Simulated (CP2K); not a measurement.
# Core excitations of trioxane, part 2 of 2

Where do the core excitations of trioxane lie (C K edge), and which settings decide that?

CP2K 2026.2; core excitations of trioxane by linear-response TDDFT with core-valence separation.

So far. Step 4 (GW2X correction, C K edge): Against PBEh(45%) in aug-cc-pVDZ, the leading line moves by +6.46 eV, to 293.05 eV. Step 5 (Another functional, C K edge): Against PBEh(45%) in aug-cc-pVDZ, the leading line moves by +4.38 eV, to 290.97 eV; the strength of C1's goes from 0.0280 to 0.0548. The next line of C1 over the strength cut lies 0.02 eV higher, against 0.31.

## Step 6: Another basis, C K edge

Level of this step: core excitations by linear-response TDDFT with core-valence separation, all-electron GAPW, PBEh(45%) (CP2K).

Changed: basis from aug-cc-pVDZ to 6-31G*.

Input file run.inp:

```
&GLOBAL
  PROJECT mol
  RUN_TYPE ENERGY
  PRINT_LEVEL LOW
  PREFERRED_DIAG_LIBRARY SCALAPACK
&END GLOBAL
&FORCE_EVAL
  &DFT
    BASIS_SET_FILE_NAME EMSL_BASIS_SETS
    POTENTIAL_FILE_NAME POTENTIAL
    AUTO_BASIS RI_XAS MEDIUM
    CHARGE 0
    &MGRID
      CUTOFF 300
      REL_CUTOFF 50
      NGRIDS 5
    &END MGRID
    &QS
      METHOD GAPW
    &END QS
    &POISSON
      PERIODIC NONE
      PSOLVER WAVELET
    &END POISSON
    &SCF
      SCF_GUESS ATOMIC
      EPS_SCF 1.0E-07
      MAX_SCF 60
    &END SCF
    &XC
      &XC_FUNCTIONAL
        &HYB_GGA_XC_PBEH
          _BETA 0.45
        &END HYB_GGA_XC_PBEH
      &END XC_FUNCTIONAL
      &HF
        FRACTION 0.45
        &MEMORY
          MAX_MEMORY 6000
        &END MEMORY
      &END HF
    &END XC
    &XAS_TDP
      &DONOR_STATES
        DEFINE_EXCITED BY_INDEX
        ATOM_LIST 1
        STATE_TYPES 1s
        N_SEARCH 6
        LOCALIZE
      &END DONOR_STATES
      TAMM_DANCOFF T
      N_EXCITED 30
      GRID C 150 200
      &KERNEL
        RI_REGION 3
        &XC_FUNCTIONAL
          &HYB_GGA_XC_PBEH
            _BETA 0.45
          &END HYB_GGA_XC_PBEH
        &END XC_FUNCTIONAL
        &EXACT_EXCHANGE
          FRACTION 0.45
        &END EXACT_EXCHANGE
      &END KERNEL
    &END XAS_TDP
    &LOCALIZE
    &END LOCALIZE
  &END DFT
  &SUBSYS
    &CELL
      ABC 12 12 12
      PERIODIC NONE
    &END CELL
    &TOPOLOGY
      &CENTER_COORDINATES
      &END CENTER_COORDINATES
    &END TOPOLOGY
    &COORD
      C     1.280827   -0.007578    0.387794
      O     0.410842    0.909369    1.047265
      C    -0.781618    1.051556    0.287877
      O    -1.433127   -0.200720    0.123978
      C    -0.538719   -1.107200   -0.521323
      O     0.669711   -1.284673    0.217938
      H     2.159706   -0.144899    1.025217
      H     1.563797    0.400840   -0.605738
      H    -0.541373    1.482193   -0.707744
      H    -1.455488    1.704599    0.851211
      H    -0.295963   -0.724503   -1.535128
      H    -1.038597   -2.078983   -0.571349
    &END COORD
    &KIND C
      BASIS_SET 6-31G*
      POTENTIAL ALL
    &END KIND
    &KIND O
      BASIS_SET 6-31G*
      POTENTIAL ALL
    &END KIND
    &KIND H
      BASIS_SET 6-31G*
      POTENTIAL ALL
    &END KIND
  &END SUBSYS
&END FORCE_EVAL
```

The run is started by

```sh
> OMP_NUM_THREADS=2 cp2k.psmp -i run.inp -o run.out
```

Numbers of over 12 decimals in the logs are rounded to 6 here.

The log of the run:

```text
 [... SCF ...]
 Total energy:                                              -343.200919
 [...]
  # Start of calculations for donor state of type 1s for atom   1 of kind C
    The following localized MO(s) have been associated with the donor state(s)
    based on the overlap with the components of a minimal STO basis:
                                             Spin   MO index     overlap(sum)
                                                1          5          0.99874
    The next best overlap for spin 1 is 0.00000 for MO with index    1
    Mulliken population analysis retricted to the associated MO(s) yields:
                                                  Spin  MO index     charge
                                                     1         5      0.999
    Calculations done:
    First singlet XAS excitation energy (eV):                287.160482
  !===========================================================================!
  !     End of TDDFPT driven X-rays absorption spectroscopy calculations      !
  !===========================================================================!
 ENERGY| Total FORCE_EVAL ( QS ) energy [hartree]           -343.200919
```

Run time: 27 s. Hardware: 2 threads of Arm Neoverse V1, shared host; peak memory 1.1 GiB.

Against PBEh(45%) in aug-cc-pVDZ, the leading line moves by +0.57 eV, to 287.16 eV; the strength of C1's goes from 0.0280 to 0.0587. The next line of C1 over the strength cut lies 0.17 eV higher, against 0.31.

```tsv
atom	energy (eV)	states	strength, one atom
C1 (bonded to 2 O and 2 H), 3 alike	287.16	1	0.0587
	287.33	1	0.0565
	288.12	1	0.0508
	289.14	1	0.0026
```

## Step 7: A changed run, C K edge

In this try the input is made faulty on purpose, to show what that does.

Input file run.inp:

```
&GLOBAL
  PROJECT mol
  RUN_TYPE ENERGY
  PRINT_LEVEL LOW
  PREFERRED_DIAG_LIBRARY SCALAPACK
&END GLOBAL
&FORCE_EVAL
  &DFT
    BASIS_SET_FILE_NAME EMSL_BASIS_SETS
    POTENTIAL_FILE_NAME POTENTIAL
    AUTO_BASIS RI_XAS MEDIUM
    CHARGE 0
    &MGRID
      CUTOFF 300
      REL_CUTOFF 50
      NGRIDS 5
    &END MGRID
    &QS
      METHOD GAPW
    &END QS
    &POISSON
      PERIODIC NONE
      PSOLVER WAVELET
    &END POISSON
    &SCF
      SCF_GUESS RESTART
      EPS_SCF 1.0E-07
      MAX_SCF 60
    &END SCF
    &XC
      &XC_FUNCTIONAL
        &HYB_GGA_XC_PBEH
          _BETA 0.45
        &END HYB_GGA_XC_PBEH
      &END XC_FUNCTIONAL
      &HF
        FRACTION 0.45
        &MEMORY
          MAX_MEMORY 6000
        &END MEMORY
      &END HF
    &END XC
    &XAS_TDP
      &DONOR_STATES
        DEFINE_EXCITED BY_INDEX
        ATOM_LIST 1
        STATE_TYPES 1s
        N_SEARCH 6
      &END DONOR_STATES
      TAMM_DANCOFF T
      N_EXCITED 30
      GRID C 150 200
      &KERNEL
        RI_REGION 3
        &XC_FUNCTIONAL
          &HYB_GGA_XC_PBEH
            _BETA 0.45
          &END HYB_GGA_XC_PBEH
        &END XC_FUNCTIONAL
        &EXACT_EXCHANGE
          FRACTION 0.45
        &END EXACT_EXCHANGE
      &END KERNEL
    &END XAS_TDP
  &END DFT
  &SUBSYS
    &CELL
      ABC 12 12 12
      PERIODIC NONE
    &END CELL
    &TOPOLOGY
      &CENTER_COORDINATES
      &END CENTER_COORDINATES
    &END TOPOLOGY
    &COORD
      C     1.280827   -0.007578    0.387794
      O     0.410842    0.909369    1.047265
      C    -0.781618    1.051556    0.287877
      O    -1.433127   -0.200720    0.123978
      C    -0.538719   -1.107200   -0.521323
      O     0.669711   -1.284673    0.217938
      H     2.159706   -0.144899    1.025217
      H     1.563797    0.400840   -0.605738
      H    -0.541373    1.482193   -0.707744
      H    -1.455488    1.704599    0.851211
      H    -0.295963   -0.724503   -1.535128
      H    -1.038597   -2.078983   -0.571349
    &END COORD
    &KIND C
      BASIS_SET aug-cc-pVDZ
      POTENTIAL ALL
    &END KIND
    &KIND O
      BASIS_SET aug-cc-pVDZ
      POTENTIAL ALL
    &END KIND
    &KIND H
      BASIS_SET aug-cc-pVDZ
      POTENTIAL ALL
    &END KIND
  &END SUBSYS
&END FORCE_EVAL
```

The log of the run:

```text
 [... SCF ...]
 Total energy:                                              -343.258835
 [...]
  # Start of calculations for donor state of type 1s for atom   1 of kind C
    The following canonical MO(s) have been associated with the donor state(s)
    based on the overlap with the components of a minimal STO basis:
                                             Spin   MO index     overlap(sum)
                                                1          5          0.99478
    The next best overlap for spin 1 is 0.00000 for MO with index    1
    Mulliken population analysis retricted to the associated MO(s) yields:
                                                  Spin  MO index     charge
                                                     1         5      0.993
    Calculations done:
    First singlet XAS excitation energy (eV):                286.604285
  !===========================================================================!
  !     End of TDDFPT driven X-rays absorption spectroscopy calculations      !
  !===========================================================================!
 ENERGY| Total FORCE_EVAL ( QS ) energy [hartree]           -343.258835
```

The job ended after 24 s (2 threads; peak memory 1.9 GiB).

The input has a fault: the core orbitals of equivalent atoms are not localised. Against PBEh(45%) in aug-cc-pVDZ, the leading line moves by +0.01 eV, to 286.60 eV.

The donor orbital has only 99 % of its charge on the excited atom.

```tsv
atom	energy (eV)	states	strength, one atom
C1 (bonded to 2 O and 2 H), 3 alike	286.60	1	0.0277
	286.92	1	0.0427
	287.17	1	0.0261
	287.71	1	0.0164
```

## Step 8: The C K edge level by level

```tsv
level	exact exchange (%)	C1 (eV)
PBEh(45%)	45	286.59
PBEh(60%)	60	290.97
PBEh(45%) + GW2X	45	293.05
```

Leading lines.

## Step 9: Outcome

```yaml
c_1s_ionisation_energy_pbeh_45_gw2x: C1 295.32 eV
c_k_edge_leading_lines_pbeh_45_gw2x: C1 293.05 eV
```

In words: At the C K edge the leading line of C1 moves from 286.6 eV (PBEh(45%)) to 291.0 eV (PBEh(60%)); with GW2X it lies at 293.1 eV (PBEh(45%)). Lines are vertical, at one geometry, with no vibrational structure. GW2X ionisation energies and lines can be off by 1 to 2 eV either way, and a good line position may hide errors that cancel. These values hold no scalar relativity, about 0.1 eV for C 1s. Rydberg lines, and the discretised continuum above threshold, depend on the basis and the box.

[Banner, clock and machine lines of the logs are left out without a mark of their own.]

[Logs are printed without paths, hosts, clocks, repeated set-up lines and the standing remarks that a program may print on its own settings, such as how far it seeks lower states.]

[Hosts, paths, dates, database ids (printed as entryN), source tags and the programs' standing remarks are cut or masked in the printed files.]
